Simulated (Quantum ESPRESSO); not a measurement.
# Strain and the band edges of Cu3TeF (invented, antiperovskite type)

Aim: how do the band edges of Cu3TeF (invented, antiperovskite type) move and split under small strains? The cell was relaxed beforehand at this level; its volume lies 47.7 % under that of the starting entry.

Method: DFT PBEsol, scalar-relativistic, plane waves, GBRV ultrasoft pseudopotentials, in Quantum ESPRESSO 7.5.

Most raw output is cut from this account.

**1. The starting structure**

The structure is cubic, space group Pm-3m (No. 221). Conventional cell: a = 4.801 Å, b = 4.801 Å, c = 4.801 Å, α = 90.00°, β = 90.00°, γ = 90.00°. Nearest to F lie 12 Cu at 3.40 Å. Nearest to Te lie 6 Cu at 2.40 Å. Nearest to Cu lie 2 Te at 2.40 Å. Farther neighbours and most contacts between anions are not listed.

Structure file:

```cif
data_structure
_symmetry_space_group_name_H-M 'Pm-3m'
_symmetry_Int_Tables_number 221
_cell_length_a 4.8014
_cell_length_b 4.8014
_cell_length_c 4.8014
_cell_angle_alpha 90.000
_cell_angle_beta 90.000
_cell_angle_gamma 90.000
_cell_volume 110.69
loop_
_atom_site_label
_atom_site_type_symbol
_atom_site_symmetry_multiplicity
_atom_site_Wyckoff_symbol
_atom_site_fract_x
_atom_site_fract_y
_atom_site_fract_z
_atom_site_occupancy
F1 F 1 a 0.00000 0.00000 0.00000 1
Te1 Te 1 b 0.50000 0.50000 0.50000 1
Cu1 Cu 3 c 0.50000 0.50000 0.00000 1
```

**2. Ground state**

The self-consistent density of the unstrained cell, on which its band runs build.

Input file scf.in:

```
 &control
    calculation='scf',
    prefix='x',
    outdir='./tmp',
    pseudo_dir='./pseudo',
    tprnfor=.true.,
    tstress=.true.,
 /
 &system
    ibrav=0,
    nat=5,
    ntyp=3,
    ecutwfc=45.0,
    ecutrho=270.0,
    occupations='smearing',
    smearing='mv',
    degauss=0.02,
 /
 &electrons
    conv_thr=1.0d-12,
    mixing_beta=0.7,
    electron_maxstep=100,
 /
ATOMIC_SPECIES
 F      18.9984  F.upf
 Te    127.6000  Te.upf
 Cu     63.5460  Cu.upf
CELL_PARAMETERS angstrom
     4.801431268    0.000000000    0.000000000
     0.000000000    4.801431268    0.000000000
     0.000000000    0.000000000    4.801431268
ATOMIC_POSITIONS crystal
 F      0.000000000   0.000000000   0.000000000
 Te     0.500000000   0.500000000   0.500000000
 Cu     0.500000000   0.500000000   0.000000000
 Cu     0.500000000   0.000000000   0.500000000
 Cu     0.000000000   0.500000000   0.500000000
K_POINTS automatic
 6 6 6 0 0 0
```

On the command line:

```console
OMP_NUM_THREADS=1 mpirun -n 4 pw.x -nk 4 -in scf.in > scf.out
```

Wall time 42 s (4 MPI ranks of Arm Neoverse V1, shared host); peak memory 0.15 GiB.

Numbers from this step:

| Property | Result |
| --- | --- |
| free energy | -17485.9866 eV |
| energy per atom | -3497.1973 eV |
| volume per atom | 22.14 Å³ |
| pressure | -0.1870 GPa |
| gap on the ground-state mesh | 1.901 eV |

At this level the gap is 1.90 eV on the k-mesh of the self-consistent run, which can miss the band edges.

**3. Effective masses**

The curvature is taken from levels at small steps around each extremum, in 13 directions and at two step lengths.

Input file bands.in:

```
 &control
  verbosity = 'high'
    calculation='bands',
    prefix='x',
    outdir='./tmp',
    pseudo_dir='./pseudo',
 /
 &system
  nbnd = 46
    ibrav=0,
    nat=5,
    ntyp=3,
    ecutwfc=45.0,
    ecutrho=270.0,
    occupations='smearing',
    smearing='mv',
    degauss=0.02,
 /
 &electrons
  diago_full_acc = .true.
  diago_thr_init = 1.0d-9
    conv_thr=1.0d-12,
    mixing_beta=0.7,
    electron_maxstep=100,
 /
ATOMIC_SPECIES
 F      18.9984  F.upf
 Te    127.6000  Te.upf
 Cu     63.5460  Cu.upf
CELL_PARAMETERS angstrom
     4.801431268    0.000000000    0.000000000
     0.000000000    4.801431268    0.000000000
     0.000000000    0.000000000    4.801431268
ATOMIC_POSITIONS crystal
 F      0.000000000   0.000000000   0.000000000
 Te     0.500000000   0.500000000   0.500000000
 Cu     0.500000000   0.500000000   0.000000000
 Cu     0.500000000   0.000000000   0.500000000
 Cu     0.000000000   0.500000000   0.500000000
K_POINTS crystal
 159
   0.000000000  0.000000000  0.000000000 1
   0.006113372  0.000000000  0.000000000 1
   0.000000000  0.006113372  0.000000000 1
   0.000000000  0.000000000  0.006113372 1
   0.004322807  0.004322807  0.000000000 1
   0.004322807 -0.004322807  0.000000000 1
   0.004322807  0.000000000  0.004322807 1
   0.004322807  0.000000000 -0.004322807 1
      [... 151 more points cut here ...]
```

On the command line:

```console
OMP_NUM_THREADS=1 mpirun -n 4 pw.x -nk 4 -in bands.in > bands.out
```

Wall time 85 s (4 MPI ranks); peak memory 0.1 GiB; 5.6 min of CPU time.

Numbers from this step:

- gap: 1.901 eV
- least direct gap at the extrema: 1.926 eV

Principal masses from central differences at 0.008 and 0.03 1/Å; none where several bands meet, where no mass tensor could be fitted or where the gap at the point is too small for a parabola; 0.04 and 0.08 1/Å away from Γ, extrapolated to zero step, since the plane-wave count jumps with k. Band extrema:

| band | point | k1 | k2 | k3 | valleys in the zone | degeneracy | E - E_VBM (eV) | direct gap there (eV) | m1 (m_e) | m2 (m_e) | m3 (m_e) | DOS mass of one valley (m_e) | conductivity mass (m_e) | non-parabolicity (1/eV) |
| --- | --- | --- | --- | --- | --- | --- | --- | --- | --- | --- | --- | --- | --- | --- |
| conduction | Γ | 0 | 0 | 0 | 1 | 2 | 1.901 | 2.36 | - | - | - | - | - | - |
| conduction | M | 0 | -0.5 | -0.5 | 3 | 1 | 1.926 | 1.926 | 0.14 | 2.77 | 2.77 | 1.02 | 0.381 | - |
| valence | M | 0 | -0.5 | -0.5 | 3 | 2 | 0 | 1.926 | - | - | - | - | - | - |

The refined gap is 1.901 eV, within a few meV of the value on the ground-state mesh. Spin–orbit coupling is left out, and with these heavy atoms it can move the edges and change the masses.

**4. Ground state of the strained cell: uniform, +1 %**

Uniform scaling of the cell gives the volume potentials and the stiffness against it.

The cell differs from the one that the last finished run ended in (a 4.801 → 4.849 Å, b 4.801 → 4.849 Å, c 4.801 → 4.849 Å).

scf.in: that of step 2 with these lines changed.

```diff
@@ -19,3 +19,3 @@
  &electrons
-    conv_thr=1.0d-12,
+    conv_thr=1.0d-10,
     mixing_beta=0.7,
@@ -28,5 +28,5 @@
 CELL_PARAMETERS angstrom
-     4.801431268    0.000000000    0.000000000
-     0.000000000    4.801431268    0.000000000
-     0.000000000    0.000000000    4.801431268
+     4.849445581    0.000000000    0.000000000
+     0.000000000    4.849445581    0.000000000
+     0.000000000    0.000000000    4.849445581
 ATOMIC_POSITIONS crystal
@@ -38,2 +38,2 @@
 K_POINTS automatic
- 6 6 6 0 0 0
+ 4 4 4 0 0 0
```

On the command line:

```console
OMP_NUM_THREADS=1 mpirun -n 4 pw.x -nk 4 -in scf.in > scf.out
```

The job ended after 27 s (4 MPI ranks; peak memory 0.16 GiB).

A gap read on the k-mesh alone can miss the band edges.

**5. Strained cell: uniform, +1 %**

The levels at the band extrema in this cell.

Input file bands.in:

```
 &control
  verbosity = 'high'
    calculation='bands',
    prefix='x',
    outdir='./tmp',
    pseudo_dir='./pseudo',
 /
 &system
  nbnd = 43
    ibrav=0,
    nat=5,
    ntyp=3,
    ecutwfc=45.0,
    ecutrho=270.0,
    occupations='smearing',
    smearing='mv',
    degauss=0.02,
 /
 &electrons
  diago_full_acc = .true.
  diago_thr_init = 1.0d-9
    conv_thr=1.0d-10,
    mixing_beta=0.7,
    electron_maxstep=100,
 /
ATOMIC_SPECIES
 F      18.9984  F.upf
 Te    127.6000  Te.upf
 Cu     63.5460  Cu.upf
CELL_PARAMETERS angstrom
     4.849445581    0.000000000    0.000000000
     0.000000000    4.849445581    0.000000000
     0.000000000    0.000000000    4.849445581
ATOMIC_POSITIONS crystal
 F      0.000000000   0.000000000   0.000000000
 Te     0.500000000   0.500000000   0.500000000
 Cu     0.500000000   0.500000000   0.000000000
 Cu     0.500000000   0.000000000   0.500000000
 Cu     0.000000000   0.500000000   0.500000000
K_POINTS crystal
 7
   0.000000000  0.000000000  0.000000000 1
   0.000000000  0.500000000  0.500000000 1
   0.500000000  0.000000000  0.500000000 1
   0.500000000  0.500000000  0.000000000 1
   0.000000000  0.500000000  0.500000000 1
   0.500000000  0.000000000  0.500000000 1
   0.500000000  0.500000000  0.000000000 1
```

On the command line:

```console
OMP_NUM_THREADS=1 mpirun -n 4 pw.x -nk 4 -in bands.in > bands.out
```

It took 4.8 s on 4 MPI ranks; peak memory 0.16 GiB; 19 s of CPU time.

From the highest filled level of the list; bands 1 to 35 are filled. Levels at the listed points:

| k1 | k2 | k3 | band 33 (eV) | band 34 (eV) | band 35 (eV) | band 36 (eV) | band 37 (eV) | band 38 (eV) |
| --- | --- | --- | --- | --- | --- | --- | --- | --- |
| 0 | 0 | 0 | -0.4196 | -0.4196 | -0.4196 | 1.828 | 1.828 | 2.006 |
| 0 | 0.5 | 0.5 | -0.2678 | 0 | 0 | 1.834 | 2.051 | 5.358 |
| 0.5 | 0 | 0.5 | -0.2678 | 0 | 0 | 1.834 | 2.051 | 5.358 |
| 0.5 | 0.5 | 0 | -0.2678 | 0 | 0 | 1.834 | 2.051 | 5.358 |
| 0 | 0.5 | 0.5 | -0.2678 | 0 | 0 | 1.834 | 2.051 | 5.358 |
| 0.5 | 0 | 0.5 | -0.2678 | 0 | 0 | 1.834 | 2.051 | 5.358 |
| 0.5 | 0.5 | 0 | -0.2678 | 0 | 0 | 1.834 | 2.051 | 5.358 |

**6. Ground state of the strained cell: uniform, -1 %**

The opposite sign, so that central differences cancel the even orders.

The cell differs from the one that the last finished run ended in (a 4.849 → 4.753 Å, b 4.849 → 4.753 Å, c 4.849 → 4.753 Å).

scf.in: that of step 4 with these lines changed.

```diff
@@ -28,5 +28,5 @@
 CELL_PARAMETERS angstrom
-     4.849445581    0.000000000    0.000000000
-     0.000000000    4.849445581    0.000000000
-     0.000000000    0.000000000    4.849445581
+     4.753416955    0.000000000    0.000000000
+     0.000000000    4.753416955    0.000000000
+     0.000000000    0.000000000    4.753416955
 ATOMIC_POSITIONS crystal
```

On the command line:

```console
OMP_NUM_THREADS=1 mpirun -n 4 pw.x -nk 4 -in scf.in > scf.out
```

Wall time 29 s (4 MPI ranks); peak memory 0.16 GiB.

The run ends at a pressure of 1.64 GPa.

**7. Strained cell: uniform, -1 %**

bands.in: that of step 5 with these lines changed.

```diff
@@ -30,5 +30,5 @@
 CELL_PARAMETERS angstrom
-     4.849445581    0.000000000    0.000000000
-     0.000000000    4.849445581    0.000000000
-     0.000000000    0.000000000    4.849445581
+     4.753416955    0.000000000    0.000000000
+     0.000000000    4.753416955    0.000000000
+     0.000000000    0.000000000    4.753416955
 ATOMIC_POSITIONS crystal
```

On the command line:

```console
OMP_NUM_THREADS=1 mpirun -n 4 pw.x -nk 4 -in bands.in > bands.out
```

Elapsed: 4.7 s, on 4 MPI ranks; peak memory 0.16 GiB.

From the highest filled level of the list; bands 1 to 35 are filled. Levels at the listed points:

| k1 | k2 | k3 | band 33 (eV) | band 34 (eV) | band 35 (eV) | band 36 (eV) | band 37 (eV) | band 38 (eV) |
| --- | --- | --- | --- | --- | --- | --- | --- | --- |
| 0 | 0 | 0 | -0.508 | -0.508 | -0.508 | 1.993 | 1.993 | 2.331 |
| 0 | 0.5 | 0.5 | -0.2396 | 0 | 0 | 1.978 | 2.04 | 5.461 |
| 0.5 | 0 | 0.5 | -0.2396 | 0 | 0 | 1.978 | 2.04 | 5.461 |
| 0.5 | 0.5 | 0 | -0.2396 | 0 | 0 | 1.978 | 2.04 | 5.461 |
| 0 | 0.5 | 0.5 | -0.2396 | 0 | 0 | 1.978 | 2.04 | 5.461 |
| 0.5 | 0 | 0.5 | -0.2396 | 0 | 0 | 1.978 | 2.04 | 5.461 |
| 0.5 | 0.5 | 0 | -0.2396 | 0 | 0 | 1.978 | 2.04 | 5.461 |

**8. Ground state of the strained cell: along z, +1 %**

A stretch along z lowers the symmetry: it can split degenerate edges and shift valleys on the z axis against those on x and y.

The cell differs from the one that the last finished run ended in (a 4.753 → 4.801 Å, b 4.753 → 4.801 Å, c 4.753 → 4.849 Å).

scf.in: that of step 6 with these lines changed.

```diff
@@ -28,5 +28,5 @@
 CELL_PARAMETERS angstrom
-     4.753416955    0.000000000    0.000000000
-     0.000000000    4.753416955    0.000000000
-     0.000000000    0.000000000    4.753416955
+     4.801431268    0.000000000    0.000000000
+     0.000000000    4.801431268    0.000000000
+     0.000000000    0.000000000    4.849445581
 ATOMIC_POSITIONS crystal
```

On the command line:

```console
OMP_NUM_THREADS=1 mpirun -n 4 pw.x -nk 4 -in scf.in > scf.out
```

Wall time 38 s (4 MPI ranks); peak memory 0.16 GiB; 2.5 min of CPU time.

The run ends at a pressure of -0.67 GPa.

**9. Strained cell: along z, +1 %**

bands.in: that of step 7 with these lines changed.

```diff
@@ -30,5 +30,5 @@
 CELL_PARAMETERS angstrom
-     4.753416955    0.000000000    0.000000000
-     0.000000000    4.753416955    0.000000000
-     0.000000000    0.000000000    4.753416955
+     4.801431268    0.000000000    0.000000000
+     0.000000000    4.801431268    0.000000000
+     0.000000000    0.000000000    4.849445581
 ATOMIC_POSITIONS crystal
```

On the command line:

```console
OMP_NUM_THREADS=1 mpirun -n 4 pw.x -nk 4 -in bands.in > bands.out
```

Run time: 4.9 s. Hardware: 4 MPI ranks; peak memory 0.16 GiB.

From the highest filled level of the list; bands 1 to 35 are filled. Levels at the listed points:

| k1 | k2 | k3 | band 33 (eV) | band 34 (eV) | band 35 (eV) | band 36 (eV) | band 37 (eV) | band 38 (eV) |
| --- | --- | --- | --- | --- | --- | --- | --- | --- |
| 0 | 0 | 0 | -0.4679 | -0.4679 | -0.4668 | 1.834 | 1.887 | 2.097 |
| 0 | 0.5 | 0.5 | -0.3027 | -0.0297 | 0 | 1.9 | 2.025 | 5.37 |
| 0.5 | 0 | 0.5 | -0.3027 | -0.0297 | 0 | 1.9 | 2.025 | 5.37 |
| 0.5 | 0.5 | 0 | -0.3007 | -0.0295 | -0.0295 | 1.848 | 1.972 | 5.322 |
| 0 | 0.5 | 0.5 | -0.3027 | -0.0297 | 0 | 1.9 | 2.025 | 5.37 |
| 0.5 | 0 | 0.5 | -0.3027 | -0.0297 | 0 | 1.9 | 2.025 | 5.37 |
| 0.5 | 0.5 | 0 | -0.3007 | -0.0295 | -0.0295 | 1.848 | 1.972 | 5.322 |

**10. Ground state of the strained cell: along z, -1 %**

The cell differs from the one that the last finished run ended in (c 4.849 → 4.753 Å).

scf.in: that of step 8 with these lines changed.

```diff
@@ -30,3 +30,3 @@
      0.000000000    4.801431268    0.000000000
-     0.000000000    0.000000000    4.849445581
+     0.000000000    0.000000000    4.753416955
 ATOMIC_POSITIONS crystal
```

On the command line:

```console
OMP_NUM_THREADS=1 mpirun -n 4 pw.x -nk 4 -in scf.in > scf.out
```

Elapsed: 40 s, on 4 MPI ranks; peak memory 0.16 GiB.

The run ends at a pressure of 0.42 GPa.

**11. Strained cell: along z, -1 %**

bands.in: that of step 9 with these lines changed.

```diff
@@ -32,3 +32,3 @@
      0.000000000    4.801431268    0.000000000
-     0.000000000    0.000000000    4.849445581
+     0.000000000    0.000000000    4.753416955
 ATOMIC_POSITIONS crystal
```

On the command line:

```console
OMP_NUM_THREADS=1 mpirun -n 4 pw.x -nk 4 -in bands.in > bands.out
```

Wall time 4.8 s (4 MPI ranks); peak memory 0.16 GiB.

From the highest filled level of the list; bands 1 to 35 are filled. Levels at the listed points:

| k1 | k2 | k3 | band 33 (eV) | band 34 (eV) | band 35 (eV) | band 36 (eV) | band 37 (eV) | band 38 (eV) |
| --- | --- | --- | --- | --- | --- | --- | --- | --- |
| 0 | 0 | 0 | -0.4884 | -0.4877 | -0.4877 | 1.901 | 1.948 | 2.215 |
| 0 | 0.5 | 0.5 | -0.2711 | -0.031 | 0 | 1.941 | 1.974 | 5.362 |
| 0.5 | 0 | 0.5 | -0.2711 | -0.031 | 0 | 1.941 | 1.974 | 5.362 |
| 0.5 | 0.5 | 0 | -0.2816 | -0.001 | -0.001 | 1.998 | 2.028 | 5.468 |
| 0 | 0.5 | 0.5 | -0.2711 | -0.031 | 0 | 1.941 | 1.974 | 5.362 |
| 0.5 | 0 | 0.5 | -0.2711 | -0.031 | 0 | 1.941 | 1.974 | 5.362 |
| 0.5 | 0.5 | 0 | -0.2816 | -0.001 | -0.001 | 1.998 | 2.028 | 5.468 |

**12. Ground state of the strained cell: shear along [111], +1 %**

A shear along [111] gives the trigonal potential and C44.

The cell differs from the one that the last finished run ended in (c 4.753 → 4.802 Å, α 90.0 → 88.8°, β 90.0 → 88.8°, γ 90.0 → 88.8°).

scf.in: that of step 10 with these lines changed.

```diff
@@ -28,5 +28,5 @@
 CELL_PARAMETERS angstrom
-     4.801431268    0.000000000    0.000000000
-     0.000000000    4.801431268    0.000000000
-     0.000000000    0.000000000    4.753416955
+     4.801431268    0.048014313    0.048014313
+     0.048014313    4.801431268    0.048014313
+     0.048014313    0.048014313    4.801431268
 ATOMIC_POSITIONS crystal
```

On the command line:

```console
OMP_NUM_THREADS=1 mpirun -n 4 pw.x -nk 4 -in scf.in > scf.out
```

Run time: 29 s. Hardware: 4 MPI ranks; peak memory 0.16 GiB; 1.9 min of CPU time.

The run ends at a pressure of -0.16 GPa.

**13. Strained cell: shear along [111], +1 %**

bands.in: that of step 11 with these lines changed.

```diff
@@ -30,5 +30,5 @@
 CELL_PARAMETERS angstrom
-     4.801431268    0.000000000    0.000000000
-     0.000000000    4.801431268    0.000000000
-     0.000000000    0.000000000    4.753416955
+     4.801431268    0.048014313    0.048014313
+     0.048014313    4.801431268    0.048014313
+     0.048014313    0.048014313    4.801431268
 ATOMIC_POSITIONS crystal
```

On the command line:

```console
OMP_NUM_THREADS=1 mpirun -n 4 pw.x -nk 4 -in bands.in > bands.out
```

Wall time 5.2 s (4 MPI ranks); peak memory 0.16 GiB; 20 s of CPU time.

From the highest filled level of the list; bands 1 to 35 are filled. Levels at the listed points:

| k1 | k2 | k3 | band 33 (eV) | band 34 (eV) | band 35 (eV) | band 36 (eV) | band 37 (eV) | band 38 (eV) |
| --- | --- | --- | --- | --- | --- | --- | --- | --- |
| 0 | 0 | 0 | -0.478 | -0.4708 | -0.4708 | 1.905 | 1.905 | 2.155 |
| 0 | 0.5 | 0.5 | -0.2842 | -0.0145 | 0 | 1.919 | 2.008 | 5.353 |
| 0.5 | 0 | 0.5 | -0.2842 | -0.0145 | 0 | 1.919 | 2.008 | 5.353 |
| 0.5 | 0.5 | 0 | -0.2842 | -0.0145 | 0 | 1.919 | 2.008 | 5.353 |
| 0 | 0.5 | 0.5 | -0.2842 | -0.0145 | 0 | 1.919 | 2.008 | 5.353 |
| 0.5 | 0 | 0.5 | -0.2842 | -0.0145 | 0 | 1.919 | 2.008 | 5.353 |
| 0.5 | 0.5 | 0 | -0.2842 | -0.0145 | 0 | 1.919 | 2.008 | 5.353 |

(Continued in part 2 of 2.)

[Launcher and loader lines and one remark on files are left out of these logs.]

[Logs are printed without paths, hosts, clocks, repeated set-up lines and the standing remarks that a program may print on its own settings, such as how far it seeks lower states.]

[Hosts, paths, dates, database ids (printed as entryN), source tags and the programs' standing remarks are cut or masked in the printed files.]
